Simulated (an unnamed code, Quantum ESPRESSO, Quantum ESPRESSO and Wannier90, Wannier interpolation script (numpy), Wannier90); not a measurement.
# 1T TaSSe monolayer: intrinsic spin Hall effect

How well does 1T TaSSe monolayer turn a charge current into a spin current?

Main program and level: Quantum ESPRESSO and Wannier90; PBE, plane waves, spinors with spin–orbit coupling; Wannier interpolation.

Report form: the programs' logs are mostly left out.

### 1. Set-up

The cell holds 3 atoms: 1 Ta, 1 S and 1 Se. Cell: a = 3.876 Å, b = 3.876 Å, c = 16.250 Å, α = 90.0°, β = 90.0°, γ = 120.0°. own sheet built from covalent radii, 13 A of vacuum; start for a relaxation. Vacuum lies along c.

 

### 2. Coarse relaxation

The built sheet is only a guess, so atoms and in-plane cell are relaxed first, cheaply: no spin–orbit coupling and a coarse mesh. The height of the cell is held.

Input file input.yaml:

```yaml
crystal:
  lattice:
    - [3.8759, 0.0, 0.0]
    - [-1.93795, 3.356628, 0.0]
    - [0.0, 0.0, 16.25]
  atoms:
    - { symbol: Ta, position: [0.0, 0.0, 0.50513127] }
    - { symbol: S, position: [0.33333333, 0.66666667, 0.59755154] }
    - { symbol: Se, position: [0.66666667, 0.33333333, 0.39731718] }
kpoints:
  mp_grid: { grid: [5, 5, 1] }
scf:
  occupations: { method: fermi_dirac, width: 0.05 }
  max_iter: 100
hamiltonian:
  xc: pbe
relax:
  adjacent_minimum: "off"
  f_tol: 0.05
  max_steps: 40
  cell: { fix: [c, alpha, beta] }
```

Command:

```console
$ dft run input.yaml --threads 4 --pin off --max-ram 10240MiB --backend cpu --events-out ev --progress --plain --runs-dir out
```

It took 4.3 s on 4 threads of AMD EPYC 9R14 (Zen 4), shared host; peak memory 0.55 GiB.

The steps of the relaxation:

```csv
step,energy less that of the first step (eV),largest force component (eV/Å),pressure (GPa),volume (Å³)
1,0.0000,2.2414,-6.52,211.41
2,-0.8326,0.0722,-2.87,200.87
3,-1.2080,0.5786,-0.58,181.33
4,-1.2977,0.1969,0.23,163.91
5,-1.3138,0.0130,-0.05,169.10
6,-1.3140,0.0010,0.00,168.56
7*,-1.3130,0.0013,0.00,168.56
```

Relaxation steps marked * repeat the geometry before them on a plane-wave basis chosen anew for their cell, so energy and pressure can jump there.

Forces are held to the 6 operations that the run works with; a distortion that breaks them can't arise in this run.

```csv
cell as run,before,after,change
a (Å),3.876,3.461,-10.7 %
b (Å),3.876,3.461,-10.7 %
```

The atoms that moved most (Å, along periodic axes as changes of fractional coordinates times the final cell, across vacuum about the mean position):

```csv
atom,dx,dy,dz,length
Se3,0.000,0.000,0.062,0.062
S2,0.000,0.000,-0.042,0.042
Ta1,0.000,0.000,-0.020,0.020
```

The relaxed structure:

```cif
data_structure
_symmetry_space_group_name_H-M 'P 1'
_symmetry_Int_Tables_number 1
_cell_length_a 3.4608
_cell_length_b 3.4608
_cell_length_c 16.2500
_cell_angle_alpha 90.000
_cell_angle_beta 90.000
_cell_angle_gamma 120.000
_cell_volume 168.56
loop_
_atom_site_label
_atom_site_type_symbol
_atom_site_fract_x
_atom_site_fract_y
_atom_site_fract_z
_atom_site_occupancy
Ta1 Ta 0.00000 0.00000 0.50392 1
S2 S 0.33333 0.66667 0.59496 1
Se3 Se 0.66667 0.33333 0.40112 1
```

### 3. Relaxation

A finer mesh and a tighter force limit finish the relaxation; a new start also renews the basis for the changed cell.

Input file input.yaml:

```yaml
crystal:
  lattice:
    - [3.4608296874, 0.0, 0.0]
    - [-1.7304148437, 2.9971664275, 0.0]
    - [0.0, 0.0, 16.25]
  atoms:
    - { symbol: Ta, position: [0.0, 0.0, 0.5039212149] }
    - { symbol: S, position: [0.3333333333, 0.6666666667, 0.5949611637] }
    - { symbol: Se, position: [0.6666666667, 0.3333333333, 0.4011176114] }
kpoints:
  mp_grid: { grid: [8, 8, 1] }
scf:
  occupations: { method: fermi_dirac, width: 0.05 }
  max_iter: 100
hamiltonian:
  xc: pbe
relax:
  adjacent_minimum: "off"
  f_tol: 0.01
  max_steps: 60
  cell: { fix: [c, alpha, beta] }
```

The job ended after 3.7 s (4 threads; peak memory 0.52 GiB; 12 s of CPU time).

The steps of the relaxation:

```csv
step,energy less that of the first step (eV),largest force component (eV/Å),pressure (GPa),volume (Å³)
1,0.0000,0.2506,-0.01,168.56
2,0.0030,0.3856,-0.34,165.37
3,-0.0045,0.0400,0.04,166.73
4,-0.0046,0.0046,-0.01,166.75
5*,-0.0044,0.0046,-0.01,166.75
```

Relaxation steps marked * repeat the geometry before them on a plane-wave basis chosen anew for their cell, so energy and pressure can jump there. Relaxation step 2 was tried and not accepted.

The run keeps the 6 symmetry operations that it works with, so distortions that break them were not tested.

```csv
cell as run,before,after,change
a (Å),3.461,3.442,-0.5 %
b (Å),3.461,3.442,-0.5 %
```

The atoms that moved most (Å, along periodic axes as changes of fractional coordinates times the final cell, across vacuum about the mean position):

```csv
atom,dx,dy,dz,length
Se3,0.000,0.000,-0.020,0.020
S2,0.000,0.000,0.012,0.012
Ta1,0.000,0.000,0.008,0.008
```

The relaxed structure:

```xyz
3
Lattice="3.4422 0.0000 0.0000 -1.7211 2.9811 0.0000 0.0000 0.0000 16.2500" Properties=species:S:1:pos:R:3
Ta    0.0000    0.0000    8.1965
S     0.0000    1.9874    9.6805
Se    1.7211    0.9937    6.4980
```

The relaxations use PAW potentials, the runs below norm-conserving ones.

### 4. SCF on spinors

Without spin–orbit coupling the spin Hall conductivity of a non-magnetic crystal vanishes, so the run uses two-component states. It also sets the energy scale for the windows of the Wannier step.

Input file scf.in:

```
&control
  calculation = 'scf', prefix = 'w', outdir = './tmp', pseudo_dir = './pseudo'
/
&system
  ibrav = 0, nat = 3, ntyp = 3
  ecutwfc = 73
  occupations = 'smearing', smearing = 'fd', degauss = 0.003675
  nbnd = 49
  noncolin = .true., lspinorb = .true.
/
&electrons
  conv_thr = 1e-09, mixing_beta = 0.4, mixing_mode = 'plain', electron_maxstep = 100
/
CELL_PARAMETERS angstrom
 3.44222561 -0.00000000 -0.00000000
 -1.72111281 2.98105483 -0.00000000
 -0.00000000 -0.00000000 16.25000000
ATOMIC_SPECIES
 Ta 1.0 Ta.upf
 S 1.0 S.upf
 Se 1.0 Se.upf
ATOMIC_POSITIONS crystal
 Ta -0.00000000 0.00000000 0.50439948
 S 0.33333333 0.66666667 0.59572142
 Se 0.66666667 0.33333333 0.39987909
K_POINTS automatic
 7 7 1 0 0 0
```

Command:

```console
$ OMP_NUM_THREADS=1 mpirun -n 4 pw.x -nk 4 -in scf.in > scf.out
```

This step gave:

```yaml
fermi_energy: 1.195 eV
```

The run, held to time reversal, converged; its Fermi energy lies at 1.20 eV on this program's zero.

### 5. States along a path

A path that lies mostly off the mesh serves as the test of the interpolation.

Input file bands.in:

```
&control
  calculation = 'bands', prefix = 'w', outdir = './tmp', pseudo_dir = './pseudo', verbosity = 'low'
/
&system
  ibrav = 0, nat = 3, ntyp = 3
  ecutwfc = 73
  occupations = 'smearing', smearing = 'fd', degauss = 0.003675
  nbnd = 49
  noncolin = .true., lspinorb = .true.
/
&electrons
  conv_thr = 1e-09, mixing_beta = 0.4, mixing_mode = 'plain', electron_maxstep = 100, diago_full_acc = .true.
/
CELL_PARAMETERS angstrom
 3.44222561 -0.00000000 -0.00000000
 -1.72111281 2.98105483 -0.00000000
 -0.00000000 -0.00000000 16.25000000
ATOMIC_SPECIES
 Ta 1.0 Ta.upf
 S 1.0 S.upf
 Se 1.0 Se.upf
ATOMIC_POSITIONS crystal
 Ta -0.00000000 0.00000000 0.50439948
 S 0.33333333 0.66666667 0.59572142
 Se 0.66666667 0.33333333 0.39987909
K_POINTS crystal_b
4
 0.00000000 0.00000000 0.00000000 10
 0.50000000 -0.00000000 -0.00000000 10
 0.33333333 0.33333333 -0.00000000 10
 0.00000000 0.00000000 0.00000000 10
```

Command:

```console
$ OMP_NUM_THREADS=1 mpirun -n 4 pw.x -nk 4 -in bands.in > bands.out
```

### 6. Non-self-consistent run

This interface needs every point of a uniform mesh, without symmetry, and many empty states for the outer window.

Input file nscf.in:

```
&control
  calculation = 'nscf', prefix = 'w', outdir = './tmp', pseudo_dir = './pseudo', verbosity = 'low'
/
&system
  ibrav = 0, nat = 3, ntyp = 3
  ecutwfc = 73
  occupations = 'smearing', smearing = 'fd', degauss = 0.003675
  nbnd = 112
  noncolin = .true., lspinorb = .true.
  nosym = .true., noinv = .true.
/
&electrons
  conv_thr = 1e-09, mixing_beta = 0.4, mixing_mode = 'plain', electron_maxstep = 100, diago_full_acc = .true.
/
CELL_PARAMETERS angstrom
 3.44222561 -0.00000000 -0.00000000
 -1.72111281 2.98105483 -0.00000000
 -0.00000000 -0.00000000 16.25000000
ATOMIC_SPECIES
 Ta 1.0 Ta.upf
 S 1.0 S.upf
 Se 1.0 Se.upf
ATOMIC_POSITIONS crystal
 Ta -0.00000000 0.00000000 0.50439948
 S 0.33333333 0.66666667 0.59572142
 Se 0.66666667 0.33333333 0.39987909
K_POINTS crystal
25
 0.0000000000 0.0000000000 0.0000000000 0.04000000
 0.0000000000 0.2000000000 0.0000000000 0.04000000
 0.0000000000 0.4000000000 0.0000000000 0.04000000
 ... (the rest of the uniform mesh)
```

Command:

```console
$ OMP_NUM_THREADS=1 mpirun -n 4 pw.x -nk 4 -in nscf.in > nscf.out
```

### 7. Overlaps, projections and spin matrices

Overlaps between neighbouring points give spreads and the position operator; the spin matrices serve the spin current.

Input file pw2wan.in:

```
&inputpp
  outdir = './tmp', prefix = 'w', seedname = 'w'
  write_mmn = .true., write_amn = .true., write_spn = .true., spn_formatted = .true.
/
```

Command:

```console
$ OMP_NUM_THREADS=1 mpirun -n 4 pw2wannier90.x -in pw2wan.in > pw2wannier90.out
```

### 8. Wannier90

The subspace is chosen for smoothness across the zone with the frozen states kept; with no localisation steps the functions are the projections of the trial orbitals on that subspace.

Input file w.win:

```
num_wann = 28
num_bands = 94
exclude_bands = 1-18
dis_win_max = 21.75
dis_froz_max = 4.2
dis_num_iter = 40
dis_conv_tol = 1e-7
dis_mix_ratio = 0.8
num_iter = 0
conv_tol = 1e-6
conv_window = 4
num_print_cycles = 50
guiding_centres = true
spinors = true
spn_formatted = true
write_u_matrices = true
begin projections
f=-0.000000,0.000000,0.504399:s;d
f=0.333333,0.666667,0.595721:s;p
f=0.666667,0.333333,0.399879:s;p
end projections
begin unit_cell_cart
ang
 3.44222561 -0.00000000 -0.00000000
 -1.72111281 2.98105483 -0.00000000
 -0.00000000 -0.00000000 16.25000000
end unit_cell_cart
begin atoms_frac
Ta -0.00000000 0.00000000 0.50439948
S 0.33333333 0.66666667 0.59572142
Se 0.66666667 0.33333333 0.39987909
end atoms_frac
mp_grid = 5 5 1
begin kpoints
 0.0000000000 0.0000000000 0.0000000000
 0.0000000000 0.2000000000 0.0000000000
 0.0000000000 0.4000000000 0.0000000000
 ... (the rest of the uniform mesh)
end kpoints
```

Command:

```console
$ OMP_NUM_THREADS=1 mpirun -n 4 wannier90.x w > wannier90.out
```

Wannier90's subspace iteration was stopped at its cap, which is common practice; the check of the interpolation is the first test of the model.

Numbers from this step:

* gauge-invariant spread: 32.70 Å²
* diagonal spread: 0.06689 Å²
* off-diagonal spread: 12.76 Å²
* total spread: 45.52 Å²

### 9. Check of the interpolation

Before any sum the model is held against the path.

Input file w.win:

```
(the same file with)
geninterp = true
```

Command:

```console
$ OMP_NUM_THREADS=1 postw90.x w > geninterp.out
```

Wannier model against the run's bands. The electronic bands at the labelled points (eV, zero at the Fermi level; # counts the bands kept):

```csv
point,#9,#10,#11,#12,#13,#14,#15,#16
Γ,-0.51,-0.51,-0.26,-0.26,0.01,0.01,0.14,0.14
halfway,-2.18,-2.09,-1.66,-1.61,-0.50,-0.47,1.40,1.47
M,-2.71,-2.71,-1.65,-1.65,-1.05,-1.05,2.11,2.11
halfway,-3.35,-3.25,-2.82,-2.77,0.09,0.10,1.92,1.96
K,-3.50,-3.43,-3.41,-3.34,1.28,1.30,1.36,1.41
halfway,-2.83,-2.72,-2.02,-1.92,0.16,0.27,0.73,0.89
Γ,-0.51,-0.51,-0.26,-0.26,0.01,0.01,0.14,0.14
```

The same for DFT:

```csv
point,#9,#10,#11,#12,#13,#14,#15,#16
Γ,-0.51,-0.51,-0.26,-0.26,0.01,0.01,0.14,0.14
M,-2.81,-2.81,-1.68,-1.68,-1.04,-1.04,2.19,2.19
K,-3.48,-3.43,-3.39,-3.34,1.23,1.25,1.31,1.40
Γ,-0.51,-0.51,-0.26,-0.26,0.01,0.01,0.14,0.14
```

Numbers from this step:

```yaml
miss_along_the_path_near_the_fermi_energy_r_m_s: 0.0144 eV
miss_along_the_path_near_the_fermi_energy_largest: 0.054 eV
```

### 10. Interpolation on dense meshes

The spin Berry curvature peaks sharply where spin–orbit coupling splits states near the Fermi energy, so the sum is repeated on finer meshes, and a temperature smooths the occupation step.

A script takes Wannier90's subspace and gauge as they are, with no iterations of its own, and reads the exact spin matrices. Pairs of states closer than 0.02 eV are damped in the spin and orbital sums (the key broadening serves the optics alone). Meshes are rounded to multiples of the Wannier mesh, and the results are averaged over the point group, which imposes its zeros and equalities. The cell holds 16.2 Å along the normal, vacuum included. Logs give S/cm of that cell; tables and results give the sheet's conductance, and components with a current or field along the normal have no meaning.

Input file berry.in:

```
seed = w
model = wannier90
reduce_mesh = true
fermi_energy = 1.19540
temperature = 100
threads = 4
electrons = 17
meshes = 55 55 1  115 115 1  175 175 1
outer_window = -13.65 21.75
frozen_window = -13.65 4.2
broadening = 0.1
plane = -0.5 -0.5 -0.0  1 0 0  0 1 0
plane_points = 61
node_window = 0.2
node_mesh = 14
```

Command:

```console
$ python berry.py berry.in
```

Elapsed: 5.1 s, on 4 threads; peak memory 0.19 GiB.

The model follows the run's bands within 1.5 eV of the Fermi energy to 14 meV r.m.s. and 54 meV at worst, inside the 50 and 400 meV that were set as limits.

On the meshes from coarse to fine the spin Hall component z:xy at 100 K reads -0.038, -0.040 and -0.028 (hbar/e) e²/h. The value is small, and the last step changes it by about 0.01.

T = 100 K, mesh [175, 175, 1]. Table of spin Hall conductivity, z:xy by shift of the Fermi energy, zero at the neutral filling:

```csv
shift of the Fermi energy (eV),"spin Hall conductivity, z:xy ((hbar/e) e²/h)"
-1.50,0.398
-1.40,0.402
-1.30,0.411
-1.20,0.418
-1.10,0.417
-1.00,0.541
-0.90,0.728
-0.80,0.803
-0.65,0.771
-0.55,0.713
-0.45,0.625
-0.35,0.431
-0.25,0.384
-0.15,0.291
-0.05,0.094
0.00,-0.028
0.05,-0.281
0.15,-0.478
0.25,-0.033
0.35,-0.011
0.45,-0.036
0.55,-0.262
0.65,-0.427
0.80,-0.712
0.90,-1.04
1.00,-1.36
1.10,-1.49
1.20,-1.40
1.30,-0.649
1.40,-0.77
1.50,-0.858
```

The orbital current is built from atom-centred L of all projected shells; its size, and at times its sign, hang on that choice and on the model.

T = 100 K, mesh [175, 175, 1]. Table of orbital Hall conductivity, z:xy by shift of the Fermi energy, zero at the neutral filling:

```csv
shift of the Fermi energy (eV),"orbital Hall conductivity, z:xy ((hbar/e) e²/h)"
-1.50,-0.146
-1.40,-0.578
-1.30,-0.815
-1.20,-0.939
-1.10,-1.03
-1.00,-0.82
-0.90,-0.389
-0.80,-0.086
-0.65,0.142
-0.55,0.174
-0.45,0.159
-0.35,0.124
-0.25,0.094
-0.15,0.107
-0.05,0.1
0.00,0.096
0.05,0.112
0.15,0.152
0.25,0.448
0.35,-0.266
0.45,-0.971
0.55,-1.64
0.65,-2.27
0.80,-3.01
0.90,-3.43
1.00,-3.67
1.10,-3.31
1.20,-2.71
1.30,-3.32
1.40,-2.69
1.50,-0.557
```

Sign(Ω) log10(1 + |Ω|/Å²), Ω along z of the filled states over k along [1.0, 0.0, 0.0] and k along [0.0, 1.0, 0.0].

Values, 12 rows by 16 columns, each cell a mean:
```
 0.024 -0.109 -0.114  0.119  0.208  0.041 -0.184 -0.074  0.079  0.168  0.059 -0.103 -0.103 -0.056  0.157  0.124
 0.146  0.057 -0.060 -0.266  0.146  0.222 -0.288 -0.059  0.063  0.170  0.064 -0.047  0.005  0.003 -0.045  0.094
-0.111  0.201  0.140 -0.029 -0.389  0.252 -0.248 -0.122  0.070  0.262  0.007 -0.123 -0.032  0.028 -0.011 -0.104
-0.184 -0.271 -0.052  0.280  0.098 -0.062  0.337 -0.085  0.211  0.401 -0.334 -0.259 -0.151 -0.075 -0.060 -0.109
 0.089  0.171  0.038 -0.150 -0.294 -0.229  0.316  0.404 -0.243 -0.369 -0.293  0.163  0.202  0.110  0.156  0.143
 0.094  0.078  0.101  0.226  0.090 -0.319 -0.436  0.019 -0.325 -0.428  0.131  0.254  0.109  0.079  0.092  0.100
-0.100 -0.092 -0.079 -0.109 -0.254 -0.131  0.428  0.325 -0.019  0.436  0.319 -0.090 -0.226 -0.101 -0.078 -0.094
-0.143 -0.156 -0.110 -0.202 -0.163  0.293  0.369  0.243 -0.404 -0.316  0.229  0.294  0.150 -0.038 -0.171 -0.089
 0.109  0.060  0.075  0.151  0.259  0.334 -0.401 -0.211  0.085 -0.337  0.062 -0.098 -0.280  0.052  0.271  0.184
 0.104  0.011 -0.028  0.032  0.123 -0.007 -0.262 -0.070  0.122  0.248 -0.252  0.389  0.029 -0.140 -0.201  0.111
-0.094  0.045 -0.003 -0.005  0.047 -0.064 -0.170 -0.063  0.059  0.288 -0.222 -0.146  0.266  0.060 -0.057 -0.146
-0.124 -0.157  0.056  0.103  0.103 -0.059 -0.168 -0.079  0.074  0.184 -0.041 -0.208 -0.119  0.114  0.109 -0.024
```
Columns: k along [1.0, 0.0, 0.0] from -0.5 to 0.5; rows upwards: k along [0.0, 1.0, 0.0] from -0.5 to 0.5.

### 11. Spin Hall conductivity by postw90

postw90 gives one component by its own formula, as a check of size and sign.

Input file w.win:

```
(the same file with)
berry = true
berry_task = shc
shc_method = qiao
berry_kmesh = 55 55 1
shc_alpha = 1
shc_beta = 2
shc_gamma = 3
kubo_adpt_smr = false
kubo_smr_fixed_en_width = 0.02
fermi_energy_min = 0.1954
fermi_energy_max = 2.1954
fermi_energy_step = 0.1
```

Command:

```console
$ OMP_NUM_THREADS=1 mpirun -n 4 postw90.x w > shc.out
```

T = 0 K, mesh [55, 55, 1]. Table of spin Hall conductivity, z:xy by shift of the Fermi energy, zero at the Fermi energy typed for the model:

```csv
shift of the Fermi energy (eV),"spin Hall conductivity, z:xy ((hbar/e) e²/h)"
-1.000,0.412
-0.900,0.466
-0.800,0.23
-0.700,0.311
-0.600,0.938
-0.500,0.49
-0.400,0.014
-0.300,0.14
-0.200,0.35
-0.100,0.153
0.000,0.065
0.100,0.141
0.200,-0.239
0.300,0.012
0.400,-0.012
0.500,-0.051
0.600,-0.674
0.700,-0.912
0.800,-1.37
0.900,-1.91
1.000,-1.43
```

The scan is centred on the Fermi energy typed for the model. At zero temperature and on this coarse mesh it is a rough check: at zero shift it gives 0.065 against -0.028 from the script's dense sum, the other sign, so this small value isn't confirmed.

### 12. What came out

```json
{
 "spin Hall conductivity z:xy (spin:current,field) at 100 K": "-0.028 (hbar/e) e²/h",
 "orbital Hall conductivity z:xy at 100 K, atom-centred L of all projected shells": "0.096 (hbar/e) e²/h",
 "Wannier functions": "28, miss along the path 14 meV r.m.s. near the Fermi energy"
}
```

**Reading.** The spin Hall conductivity z:xy is -0.028 (hbar/e) e²/h. The largest component of the tensor is another one, x:xx with 0.719 on the last mesh and 0.710 on the one before. In doubt: the spin Hall value (on the coarsest mesh the averaging over the point group removed a part that isn't small against it; on a common mesh the model from a second program gives -0.143 against -0.0281 for one component). The curvature on the map reaches about 7.9 Å². Only the intrinsic part is computed; wherever there are carriers, scattering adds side-jump and skew parts of either sign.

[Logs and program files are shortened in this print: banners, set-up blocks, solver, clock and traceback lines can be left out without a mark of their own.]

[Logs are printed without paths, hosts, clocks, repeated set-up lines and the standing remarks that a program may print on its own settings, such as how far it seeks lower states.]

[Hosts, paths, dates, database ids (printed as entryN), source tags and the programs' standing remarks are cut or masked in the printed files.]

[Where a cell is said to come from a database of computed structures, the database is the Materials Project.]

[Lattice constants of own cells that a recipe calls measured were typed without a cited source.]

[This study's Quantum ESPRESSO runs used version 7.5.]
